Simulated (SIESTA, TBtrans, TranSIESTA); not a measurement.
## 7 atomic layers of InP(001), P-terminated, between Al(100) leads (partly relaxed at zero bias, lead layers held): electron transport

Aim: how much does the transmission of 7 atomic layers of InP(001), P-terminated, between Al(100) leads (partly relaxed at zero bias, lead layers held) hang on the level of theory, and what does each level cost? The current runs along the third cell vector; the first and last atoms are layers of the leads.

Calculated with SIESTA 5.4.2, TranSIESTA 5.4.2 and TBtrans 5.4.2; PBE, numerical atomic orbitals (DZP), PseudoDojo norm-conserving files converted to PSML; periodic bulk run, in the first sound run; inputs show where later runs differ.

## 1. Starting point

The cell holds 33 atoms: 26 Al, 4 P and 3 In. Cell: a = 4.040 Å, b = 4.040 Å, c = 35.954 Å, α = 90.0°, β = 90.0°, γ = 90.0°. Regions: left electrode layer, 8 atoms (8 Al); scattering region, 17 atoms (10 Al, 4 P and 3 In); right electrode layer, 8 atoms (8 Al). The structure's axis is c.

## 2. Relaxing the channel

The cell was put together by a script, and a conductance hangs on how the channel binds, so the channel relaxes first, in a cell of fixed length. The input lists the atoms that are held; the electrode layers are among them, since they must match the electrode run.

Input file RELAX.fdf:

```
SystemLabel RELAX
NumberOfAtoms 33
NumberOfSpecies 3
%block ChemicalSpeciesLabel
  1 13 Al
  2 15 P
  3 49 In
%endblock ChemicalSpeciesLabel
LatticeConstant 1.0 Ang
%block LatticeVectors
  4.040000 0.000000 0.000000
  0.000000 4.040000 0.000000
  0.000000 0.000000 35.953535
%endblock LatticeVectors
AtomicCoordinatesFormat Ang
%block AtomicCoordinatesAndAtomicSpecies
  0.000000 0.000000 1.010000 1
  2.020000 2.020000 1.010000 1
  2.020000 0.000000 3.030000 1
  0.000000 2.020000 3.030000 1
  0.000000 0.000000 5.050000 1
  2.020000 2.020000 5.050000 1
  2.020000 0.000000 7.070000 1
  0.000000 2.020000 7.070000 1
  0.000000 0.000000 9.090000 1
  2.020000 2.020000 9.090000 1
  2.020000 0.000000 11.110000 1
  0.000000 2.020000 11.110000 1
  0.000000 0.000000 12.330328 2
  2.020000 0.000000 13.875808 3
  2.020000 2.020000 15.421288 2
  0.000000 2.020000 16.966767 3
  0.000000 0.000000 18.512247 2
  2.020000 0.000000 20.057727 3
  2.020000 2.020000 21.603207 2
  2.020000 0.000000 22.823535 1
  0.000000 2.020000 22.823535 1
  0.000000 0.000000 24.843535 1
  2.020000 2.020000 24.843535 1
  2.020000 0.000000 26.863535 1
  0.000000 2.020000 26.863535 1
  0.000000 0.000000 28.883535 1
  2.020000 2.020000 28.883535 1
  2.020000 0.000000 30.903535 1
  0.000000 2.020000 30.903535 1
  0.000000 0.000000 32.923535 1
  2.020000 2.020000 32.923535 1
  2.020000 0.000000 34.943535 1
  0.000000 2.020000 34.943535 1
%endblock AtomicCoordinatesAndAtomicSpecies
XC.Functional GGA
XC.Authors PBE
PAO.BasisSize DZP
PAO.EnergyShift 0.01 Ry
PAO.SplitNorm 0.15
Mesh.Cutoff 250 Ry
ElectronicTemperature 800 K
Spin non-polarized
MaxSCFIterations 70
SCF.MustConverge true
SCF.DM.Tolerance 0.001
SCF.H.Tolerance 0.01 eV
SCF.Mixer.Method Pulay
SCF.Mixer.Weight 0.05
SCF.Mixer.History 10
WriteMullikenPop 1
%block kgrid.MonkhorstPack
  4 0 0 0.0
  0 4 0 0.0
  0 0 1 0.0
%endblock kgrid.MonkhorstPack
Diag.ParallelOverK true
MD.TypeOfRun Broyden
MD.Steps 16
MD.MaxForceTol 0.08 eV/Ang
MD.MaxDispl 0.15 Ang
Geometry.Must.Converge false
WriteForces true
WriteMDXmol true
%block Geometry.Constraints
  atom [1 -- 8]
  atom [26 -- 33]
%endblock Geometry.Constraints
```

The run is started by

```console
$ OMP_NUM_THREADS=1 mpirun -n 4 siesta RELAX.fdf > relax.out
```

The log of the run:

```text
[set-up: chosen lines alone; mixer, timer, moment and ruler lines and repeats of a warning are left out throughout]
                           *  WELCOME TO SIESTA  *
reinit: Reading from file RELAX.fdf
reinit: System Label: RELAX
Semicore shell(s) with 10 electrons included in the valence for In
%block PAO.Basis                 # Define Basis set
# WARNING: This information might be incomplete!
Al                    2                    # Species label, number of l-shells
 n=3   0   2                         # n, l, Nzeta
   6.130      4.449
   1.000      1.000
 n=3   1   2 P   1                   # n, l, Nzeta, Polarization, NzetaPol
   7.969      5.883
   1.000      1.000
P                     2                    # Species label, number of l-shells
 n=3   0   2                         # n, l, Nzeta
   4.859      3.414
[... further lines left out ...]
   scf:   66   329005.352669    62183.764076    62183.677331**********-58.478682**********
   scf:   67   257357.840444   113947.287975   113947.242283627.194639********************
   scf:   68   596068.132026   143329.411942   143329.392513******************************
   scf:   69   142354.981677   142837.038162   142837.024914200.143847********************
   scf:   70   128889.944772   135646.514625   135646.425508452.892187********************
SCF_NOT_CONV: SCF did not converge in maximum number of steps (required).
[...]
Stopping Program from Node:    2
```

Elapsed: 18 min, on 4 MPI ranks of Arm Neoverse V1, shared host; peak memory 1.8 GiB.

No converged result was reached; the numbers in the log don't describe the system.

One of the self-consistent cycles on the way hit its cap; the geometry one move past that of the least force is carried on.

## 3. One principal layer of the lead

This step: PBE, numerical atomic orbitals (DZP), PseudoDojo norm-conserving files converted to PSML; periodic bulk run (SIESTA 5.4.2).

System of this step: principal layer of the lead. It takes space group Fm-3m (No. 225, cubic). Conventional cell: a = 4.040 Å, b = 4.040 Å, c = 4.040 Å, α = 90.00°, β = 90.00°, γ = 90.00°. Nearest to Al lie 12 Al at 2.86 Å.

The half-infinite leads enter through self-energies, which come from the Hamiltonian of one bulk principal layer. This run also gives the lead's Fermi level, to which the junction is matched.

Input file ELEC.fdf:

```
SystemLabel ELEC
NumberOfAtoms 8
NumberOfSpecies 3
%block ChemicalSpeciesLabel
  1 13 Al
  2 15 P
  3 49 In
%endblock ChemicalSpeciesLabel
LatticeConstant 1.0 Ang
%block LatticeVectors
  4.040000 0.000000 0.000000
  0.000000 4.040000 0.000000
  0.000000 0.000000 8.080000
%endblock LatticeVectors
AtomicCoordinatesFormat Ang
%block AtomicCoordinatesAndAtomicSpecies
  0.000000 0.000000 1.010000 1
  2.020000 2.020000 1.010000 1
  2.020000 0.000000 3.030000 1
  0.000000 2.020000 3.030000 1
  0.000000 0.000000 5.050000 1
  2.020000 2.020000 5.050000 1
  2.020000 0.000000 7.070000 1
  0.000000 2.020000 7.070000 1
%endblock AtomicCoordinatesAndAtomicSpecies
XC.Functional GGA
XC.Authors PBE
PAO.BasisSize DZP
PAO.EnergyShift 0.01 Ry
PAO.SplitNorm 0.15
Mesh.Cutoff 250 Ry
ElectronicTemperature 300 K
Spin non-polarized
MaxSCFIterations 200
SCF.MustConverge true
SCF.DM.Tolerance 0.0001
SCF.H.Tolerance 0.001 eV
SCF.Mixer.Method Pulay
SCF.Mixer.Weight 0.05
SCF.Mixer.History 10
WriteMullikenPop 1
%block kgrid.MonkhorstPack
  6 0 0 0.0
  0 6 0 0.0
  0 0 12 0.0
%endblock kgrid.MonkhorstPack
Diag.ParallelOverK true
TS.HS.Save true
TS.DE.Save true
```

The run is started by

```console
$ OMP_NUM_THREADS=1 mpirun -n 4 siesta ELEC.fdf > dzp.lead.out
```

The log of the run:

```text
[set-up: chosen lines alone; mixer, timer, moment and ruler lines and repeats of a warning are left out throughout]
                           *  WELCOME TO SIESTA  *
reinit: Reading from file ELEC.fdf
reinit: System Label: ELEC
Semicore shell(s) with 10 electrons included in the valence for In
%block PAO.Basis                 # Define Basis set
# WARNING: This information might be incomplete!
Al                    2                    # Species label, number of l-shells
 n=3   0   2                         # n, l, Nzeta
   6.130      4.449
   1.000      1.000
 n=3   1   2 P   1                   # n, l, Nzeta, Polarization, NzetaPol
   7.969      5.883
   1.000      1.000
P                     2                    # Species label, number of l-shells
 n=3   0   2                         # n, l, Nzeta
   4.859      3.414
   1.000      1.000
 n=3   1   2 P   1                   # n, l, Nzeta, Polarization, NzetaPol
   6.081      4.321
   1.000      1.000
In                    4                    # Species label, number of l-shells
 n=5   0   2                         # n, l, Nzeta
   6.130      4.466
   1.000      1.000
 n=5   1   2                         # n, l, Nzeta
   8.345      6.217
   1.000      1.000
 n=4   2   1                         # n, l, Nzeta
   3.597
   1.000
 n=5   2   1                         # n, l, Nzeta
   8.345
   1.000
%endblock PAO.Basis
siesta: System type = bulk
initatomlists: Number of atoms, orbitals, and projectors:      8   104   144
redata: Spin configuration                          = none
redata: Mesh Cutoff                                 =   250.0000 Ry
redata: Max. number of SCF Iter                     =      200
Total number of electrons:    24.000000
siesta: k-grid: Number of k-points = 240
Attempting to read DM from file... Failed...
InitMesh: MESH = 40 x 40 x 80 = 128000
InitMesh: Mesh cutoff (required, used) =   250.000   270.931 Ry
[...]
iscf     Eharris(eV)        E_KS(eV)     FreeEng(eV)     dDmax    Ef(eV) dHmax(eV)
   scf:    1     -481.147453     -503.927967     -503.934784  1.649032 -4.636095  0.067310
   scf:    2     -503.929776     -503.928872     -503.935675  0.001825 -4.638046  0.063763
   scf:    3     -503.944680     -503.936961     -503.943513  0.031350 -4.674438  0.000718
   scf:    4     -503.936961     -503.936961     -503.943513  0.000088 -4.674454  0.000393
SCF Convergence by DM+H criterion
max |DM_out - DM_in|         :     0.0000877021
max |H_out - H_in|      (eV) :     0.0003925627
SCF cycle converged after 4 iterations
[...]
siesta: E_KS(eV) =             -503.9370
[...]
Max    0.000000    constrained
[...]
siesta: Final energy (eV):
siesta:  Band Struct. =    -218.886643
siesta:       Kinetic =     184.733382
siesta:       Hartree =       0.758934
siesta:         Edftu =       0.000000
siesta:       Eso     =       0.000000
siesta:    Ext. field =       0.000000
siesta:         Exch. =    -201.165648
siesta:         Corr. =     -34.619771
siesta:     Bulk bias =       0.000000
siesta:   Exch.-corr. =    -235.785420
siesta:  Ion-electron =    -168.999287
siesta:       Ion-ion =    -284.644571
siesta:       Ekinion =       0.000000
siesta: D3 dispersion =       0.000000
siesta:         Total =    -503.936961
siesta:         Fermi =      -4.674454
[...]
WARNING: BASIS_ENTHALPY and BASIS_HARRIS_ENTHALPY files are deprecated. They will be removed in future releases.
[...]
Mulliken Atomic Populations:
Atom #   charge [q] valence [e]  Species
     1     0.000000    3.000000  Al
     2     0.000000    3.000000  Al
     3     0.000000    3.000000  Al
     4    -0.000000    3.000000  Al
     5     0.000000    3.000000  Al
     6    -0.000000    3.000000  Al
     7    -0.000000    3.000000  Al
     8    -0.000000    3.000000  Al
--------------------
 Total     0.000000
[...]
Job completed
Job completed
```

It took 16 s on 4 MPI ranks; peak memory 0.9 GiB.

Numbers from this step:

```yaml
free_energy: -503.9435 eV
fermi_energy: -4.674 eV
orbitals: 104
largest_coupling_past_the_next_principal_layer: 0 eV
```

SIESTA lists orbital radii in bohr. The longest on the lead's atoms, 7.97 bohr, is 4.22 Å, so two such orbitals overlap up to 8.43 Å; the nearest atoms of layers two apart are 10.30 Å apart. The projectors of the pseudopotentials let the Hamiltonian reach a little farther than the overlap.

The open system couples each principal layer to its neighbours alone. The stored Hamiltonian has no element past the next layer.

(Part 1 of 4 ends here.)

[Logs are printed without paths, hosts, clocks, repeated set-up lines and the standing remarks that a program may print on its own settings, such as how far it seeks lower states.]

[Hosts, paths, dates, database ids (printed as entryN), source tags and the programs' standing remarks are cut or masked in the printed files.]

[The hand estimate by Mott's formula is printed only where it lies within 25 % of the full integral.]
